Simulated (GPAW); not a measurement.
# O K ELNES/XANES of Zn2P2O7 (C2/m) from DFT, part 2 of 5

How do site, polarisation and core hole shape the O K edge of Zn2P2O7 (C2/m)?

GPAW 26.7.0; X-ray absorption from dipole matrix elements to empty bands, plane-wave PAW LDA.

So far. Step 2 (Ground state of the crystal): The mesh shows a gap of 3.50 eV, so the hole is first treated in a charged cell, without the excited electron. Step 3 (Spectrum without a core hole, O atom 5): Main maxima below 24 eV (height): 2.3 eV (0.83), 6.0 eV (1.99) and 8.9 eV (2.22). A K edge sees empty p states on the absorber.

## Step 4: Spectrum without a core hole, O atom 6

Without a hole the spectrum is the empty density of states of the right symmetry on the absorber, weighted by matrix elements. It needs only the small cell and serves as the baseline. The data set with a hole of occupation 0 only carries the core orbital.

The absorber has 2 P at 1.59 Å (linear, site symmetry 2/m).

File xas.py:

```python
import numpy as np
from ase import Atoms
from ase.parallel import parprint, paropen
from gpaw import GPAW, PW, FermiDirac, Mixer, MixerDif, setup_paths
from gpaw.test import gen
setup_paths.insert(0, '.')
gen('O', name='nch1s', xcname='LDA', corehole=(1, 0, 0), write_xml=True)
from gpaw.mpi import world
world.barrier()

atoms = Atoms('Zn2P2O7',
    cell=[[3.326265, -4.194315, 0],
     [3.326265, 4.194315, 0],
     [-1.160289, 0, 4.408351]],
    scaled_positions=[[0.690655, 0.309345, 0.5],
     [0.309345, 0.690655, 0.5],
     [0.214549, 0.214549, 0.907076],
     [0.785451, 0.785451, 0.092924],
     [0.619886, 0.619886, 0.78722],
     [0, 0, 0],
     [0.380114, 0.380114, 0.21278],
     [0.930197, 0.626059, 0.277078],
     [0.373941, 0.069803, 0.722922],
     [0.069803, 0.373941, 0.722922],
     [0.626059, 0.930197, 0.277078]],
    pbc=True)
atoms.calc = calc = GPAW(legacy_gpaw=True, mode=PW(500), xc='LDA', setups={5: 'nch1s'},
    kpts={'size': (5, 5, 6), 'gamma': True}, occupations=FermiDirac(0.02),
    charge=0, mixer=Mixer(0.1, 5, 50), maxiter=150,
    convergence={'density': 0.0001}, txt='scf.txt')
energy = atoms.get_potential_energy() + calc.get_reference_energy()
ef = calc.get_fermi_level()
out = dict(energy=energy, fermi=ef, forces=atoms.get_forces().tolist())
parprint(f'all-electron energy {energy:.4f} eV, Fermi level {ef:.4f} eV')
ev = np.array([[calc.get_eigenvalues(k, s) for k in range(len(calc.get_ibz_k_points()))] for s in range(calc.get_number_of_spins())])
out['homo'], out['lumo'], out['counts'] = ev[ev < ef].max(), ev[ev > ef].min(), sorted(set((ev < ef).sum((0, 2)).tolist()))
out['filled'] = (ev[:, 0] < ef).sum(1).tolist()

from ase.units import Ha
from gpaw.xas import dipole_matrix_elements
nb = int(calc.get_number_of_electrons() / 2) + 76
top, nb = nb, nb + 8 + nb // 12
nscf = calc.fixed_density(kpts={'size': (4, 4, 4), 'gamma': True}, nbands=nb,
    convergence={'bands': top, 'eigenstates': 1e-5}, maxiter=60, txt='nscf.txt')
cell = atoms.cell.array
ops = [cell.T @ U.T @ np.linalg.inv(cell.T) for U in nscf.wfs.kd.symmetry.op_scc]
filled = [38]  # bands filled in the ground state, by spin
E = np.arange(-25, 34, 0.1)
fwhm = np.interp(E, [4, 25], [0.9, 3.5])
Y, X, zero, highest = 0, 0, 1e9, 1e9
for spin in range(nscf.get_number_of_spins()):
    wfs = nscf.wfs
    A = dipole_matrix_elements(wfs.setups[5])
    eps = np.zeros((wfs.kd.nibzkpts, nb))
    d = np.zeros((3, A.shape[1], wfs.kd.nibzkpts, nb), complex)
    for kpt in wfs.kpt_u:
        if kpt.s == spin and 5 in kpt.P_ani:
            eps[kpt.k] = kpt.eps_n * Ha
            d[:, :, kpt.k] = (kpt.weight * wfs.nspins / 2) ** 0.5 * np.inner(A, kpt.P_ani[5])
    world.sum(eps)
    world.sum(d)
    T = np.einsum('amkn,bmkn->abkn', d, d.conj()).real
    T = sum(np.einsum('ai,ijkn,bj->abkn', R, T, R) for R in ops) / len(ops)
    empty = np.ones_like(eps, bool) & (np.arange(nb) >= filled[spin])
    zero, highest = min(zero, eps[empty].min()), min(highest, eps[:, top - 1].min())
    lines = [(eps, T, empty)] if spin == 0 else lines + [(eps, T, empty)]
for eps, T, empty in lines:
    f = np.einsum('aakn->akn', T).reshape(3, -1)
    x = eps.ravel() - zero
    w = np.interp(x, E, fwhm) / 2.35482
    g = np.exp(-0.5 * ((E[:, None] - x) / w) ** 2) / (w * (2 * np.pi) ** 0.5)
    Y = Y + (f * empty.ravel()) @ g.T
    X = X + (f * ~empty.ravel()) @ g.T
out.update(E=E.round(2).tolist(), xas=Y.tolist(), xes=X.tolist(), zero=zero, valid=highest - zero, nk=len(eps), nb=nb)
for i in range(0, len(E), 10):
    parprint(f'{E[i]:7.2f}', *(f'{v:10.3e}' for v in Y[:, i]))
import json
with paropen('out.json', 'w') as f:
    json.dump(out, f)
```

Launch:

```sh
> OMP_NUM_THREADS=1 mpirun -n 4 gpaw python xas.py
```

Numbers of over 12 decimals in the logs are rounded to 6 here.

Log:

```text
Input parameters:
  convergence: {density: 0.0001}
  kpts: {gamma: True,
         size: (5, 5, 6)}
  maxiter: 150
  mixer: {backend: pulay,
          beta: 0.1,
          method: separate,
          nmaxold: 5,
          weight: 50}
  mode: {ecut: 500.0,
         name: pw}
  occupations: {fixmagmom: False,
                name: fermi-dirac,
                width: 0.02}
  setups: {5: nch1s}

Initialize ...

[...]
*p    :     0.662075
*d    :     0.000000
--------------------------------

Diagonalizing with gridspacing h=0.050

state   all-electron     PAW
-------------------------------
2s:      -0.872866    -0.873954
2p:      -0.337925    -0.341740
*d:                    0.050276
*f:                    0.077289
-------------------------------
all-electron energy -130392.7864 eV, Fermi level 4.0824 eV
[...]
32.00  1.037e-04  4.652e-05  5.053e-05
  33.00  8.681e-05  4.604e-05  5.084e-05
[key lines of the parts left out:]
Converged after 16 iterations.
Dipole moment: (0.000000, -0.000000, -0.000000) |e|*Ang
Free energy:    -76.414938
Fermi level: 4.08239
```

The job ended after 1.7 min (4 MPI ranks of Arm Neoverse V1, shared host; peak memory 0.38 GiB; 6.8 min of CPU time).

The O K spectrum, O atom 6, no core hole (energy from the lowest empty level; intensity scaled to a mean of 1 over the first 20 eV; polarised curves are means over the symmetry-equivalent atoms):

```tsv
E (eV)	isotropic	ε ∥ x	ε ∥ y	ε ∥ z
-2.0	0.00	0.00	0.00	0.00
-1.5	0.00	0.00	0.00	0.00
-1.0	0.00	0.00	0.00	0.00
-0.5	0.00	0.00	0.00	0.00
0.0	0.00	0.01	0.00	0.00
0.5	0.03	0.05	0.01	0.02
1.0	0.07	0.12	0.03	0.06
1.5	0.11	0.14	0.10	0.09
2.0	0.21	0.17	0.31	0.13
2.5	0.23	0.12	0.45	0.11
3.0	0.15	0.07	0.29	0.08
3.5	0.19	0.17	0.18	0.23
4.0	0.40	0.31	0.43	0.47
4.5	0.68	0.39	0.91	0.74
5.0	0.88	0.43	1.06	1.15
5.5	1.07	0.53	1.10	1.56
6.0	1.50	0.94	1.51	2.06
6.5	2.16	1.95	2.19	2.35
7.0	2.67	3.23	2.58	2.20
7.5	2.94	4.41	2.25	2.15
8.0	3.03	5.13	1.70	2.24
8.5	2.66	4.77	1.36	1.84
9.0	1.97	3.60	1.13	1.17
9.5	1.38	2.34	0.93	0.87
10.0	1.03	1.41	0.78	0.89
10.5	0.84	0.93	0.70	0.90
11.0	0.77	0.79	0.71	0.81
11.5	0.76	0.80	0.82	0.67
12.0	0.79	0.83	0.98	0.56
12.5	0.83	0.85	1.10	0.53
13.0	0.88	0.88	1.16	0.61
13.5	1.00	0.96	1.26	0.78
14.0	1.15	1.04	1.42	1.00
14.5	1.27	1.06	1.55	1.20
15.0	1.28	0.97	1.52	1.33
15.5	1.18	0.82	1.37	1.36
16.0	1.04	0.68	1.14	1.30
16.5	0.90	0.59	0.92	1.20
17.0	0.79	0.54	0.74	1.09
17.5	0.69	0.51	0.59	0.97
18.0	0.61	0.50	0.48	0.85
18.5	0.54	0.51	0.39	0.72
19.0	0.49	0.55	0.33	0.59
19.5	0.46	0.63	0.29	0.47
20.0	0.46	0.71	0.28	0.39
20.5	0.47	0.78	0.28	0.34
21.0	0.48	0.82	0.29	0.33
21.5	0.49	0.84	0.30	0.33
22.0	0.49	0.83	0.30	0.35
22.5	0.50	0.81	0.32	0.38
23.0	0.52	0.79	0.33	0.42
23.5	0.53	0.78	0.36	0.46
24.0	0.56	0.78	0.40	0.51
24.5	0.60	0.80	0.45	0.55
25.0	0.65	0.85	0.52	0.59
25.5	0.72	0.92	0.59	0.64
26.0	0.79	1.03	0.67	0.68
26.5	0.87	1.16	0.74	0.71
27.0	0.94	1.31	0.79	0.73
27.5	1.00	1.45	0.81	0.73
28.0	1.03	1.57	0.80	0.72
28.5	1.04	1.65	0.77	0.70
29.0	1.03	1.69	0.72	0.67
29.5	0.99	1.68	0.66	0.63
30.0	0.94	1.61	0.61	0.60
30.5	0.89	1.51	0.57	0.58
31.0	0.83	1.38	0.54	0.56
```

Main maxima below 24 eV (height): 2.3 eV (0.24), 7.9 eV (3.04) and 14.8 eV (1.29). 

The same matrix elements for filled bands give the O K emission of O atom 6 (ground-state approximation; energy from the lowest empty level, largest value 1):

```tsv
E (eV)	emission
-24.00	0.01
-23.25	0.02
-22.50	0.00
-21.75	0.00
-21.00	0.00
-20.25	0.00
-19.50	0.00
-18.75	0.00
-18.00	0.00
-17.25	0.00
-16.50	0.00
-15.75	0.00
-15.00	0.10
-14.25	0.83
-13.50	0.18
-12.75	0.00
-12.00	0.01
-11.25	0.09
-10.50	0.20
-9.75	0.24
-9.00	0.28
-8.25	0.55
-7.50	0.99
-6.75	0.65
-6.00	0.59
-5.25	0.56
-4.50	0.63
-3.75	0.33
-3.00	0.01
-2.25	0.00
-1.50	0.00
-0.75	0.00
0.00	0.00
0.75	0.00
1.50	0.00
2.25	0.00
3.00	0.00
```

Emission maxima: -14.2 eV (0.86), -7.4 eV (1.00) and -4.4 eV (0.65).

## Step 5: Reference energy of the supercell

The photon energy needs a difference of total energies, so the cell and mesh of the coming hole run are first run without a hole.

File scf.py:

```python
import numpy as np
from ase import Atoms
from ase.parallel import parprint, paropen
from gpaw import GPAW, PW, FermiDirac, Mixer, MixerDif, setup_paths
from gpaw.test import gen
setup_paths.insert(0, '.')
gen('O', name='nch1s', xcname='LDA', corehole=(1, 0, 0), write_xml=True)
from gpaw.mpi import world
world.barrier()

atoms = Atoms('Zn4P4O14',
    cell=[[2.165976, -4.194315, 4.408351],
     [2.165976, 4.194315, 4.408351],
     [-6.65253, 0, 0]],
    scaled_positions=[[0.440655, 0.059345, 0.75],
     [0.940655, 0.559345, 0.25],
     [0.059345, 0.440655, 0.75],
     [0.559345, 0.940655, 0.25],
     [0.453538, 0.453538, 0.238989],
     [0.953538, 0.953538, 0.738989],
     [0.046462, 0.046462, 0.261011],
     [0.546462, 0.546462, 0.761011],
     [0.39361, 0.39361, 0.773724],
     [0.89361, 0.89361, 0.273724],
     [0, 0, 0],
     [0.5, 0.5, 0.5],
     [0.10639, 0.10639, 0.726276],
     [0.60639, 0.60639, 0.226276],
     [0.290608, 0.98647, 0.360411],
     [0.790608, 0.48647, 0.860411],
     [0.51353, 0.209392, 0.139589],
     [0.01353, 0.709392, 0.639589],
     [0.209392, 0.51353, 0.139589],
     [0.709392, 0.01353, 0.639589],
     [0.98647, 0.290608, 0.360411],
     [0.48647, 0.790608, 0.860411]],
    pbc=True)
atoms.calc = calc = GPAW(legacy_gpaw=True, mode=PW(500), xc='LDA', setups={8: 'nch1s'},
    kpts={'size': (3, 3, 3), 'gamma': True}, occupations=FermiDirac(0.02),
    charge=0, mixer=Mixer(0.1, 5, 50), maxiter=150,
    convergence={'density': 0.0001}, txt='scf.txt')
energy = atoms.get_potential_energy() + calc.get_reference_energy()
ef = calc.get_fermi_level()
out = dict(energy=energy, fermi=ef, forces=atoms.get_forces().tolist())
parprint(f'all-electron energy {energy:.4f} eV, Fermi level {ef:.4f} eV')
ev = np.array([[calc.get_eigenvalues(k, s) for k in range(len(calc.get_ibz_k_points()))] for s in range(calc.get_number_of_spins())])
out['homo'], out['lumo'], out['counts'] = ev[ev < ef].max(), ev[ev > ef].min(), sorted(set((ev < ef).sum((0, 2)).tolist()))
out['filled'] = (ev[:, 0] < ef).sum(1).tolist()
import json
with paropen('out.json', 'w') as f:
    json.dump(out, f)
```

Launch:

```sh
> OMP_NUM_THREADS=1 mpirun -n 4 gpaw python scf.py
```

Log:

```text
Input parameters:
  convergence: {density: 0.0001}
  kpts: {gamma: True,
         size: (3, 3, 3)}
  maxiter: 150
  mixer: {backend: pulay,
          beta: 0.1,
          method: separate,
          nmaxold: 5,
          weight: 50}
  mode: {ecut: 500.0,
         name: pw}
  occupations: {fixmagmom: False,
                name: fermi-dirac,
                width: 0.02}
  setups: {8: nch1s}

Initialize ...

[...]
2s(2) :    -0.872866     1.079797
*s    :     0.127134
2p(4) :    -0.337925     0.876472
*p    :     0.662075
*d    :     0.000000
--------------------------------

Diagonalizing with gridspacing h=0.050

state   all-electron     PAW
-------------------------------
2s:      -0.872866    -0.873954
2p:      -0.337925    -0.341740
*d:                    0.050276
*f:                    0.077289
-------------------------------
all-electron energy -260785.5981 eV, Fermi level 4.0438 eV
[key lines of the parts left out:]
Converged after 17 iterations.
Dipole moment: (0.000000, 0.000000, -0.000000) |e|*Ang
Free energy:   -152.855138
Fermi level: 4.04385
```

It took 70 s on 4 MPI ranks; peak memory 0.3 GiB; 4.7 min of CPU time.

Reference energy: -260785.598 eV with the cores included.

[end of part 2 of 5]

[Banner, clock and machine lines of the logs are left out without a mark of their own.]

[Logs are printed without paths, hosts, clocks, repeated set-up lines and the standing remarks that a program may print on its own settings, such as how far it seeks lower states.]

[Hosts, paths, dates, database ids (printed as entryN), source tags and the programs' standing remarks are cut or masked in the printed files.]

[Lists of maxima count a maximum above −3 eV only where it reaches 4 % of the highest in the window and stands out from its surroundings by 2 % of it (1.5 % where it reaches 55 %); shoulders and weaker maxima are passed over, and of the rest the first, up to two pre-edge ones and the few strongest are named.]
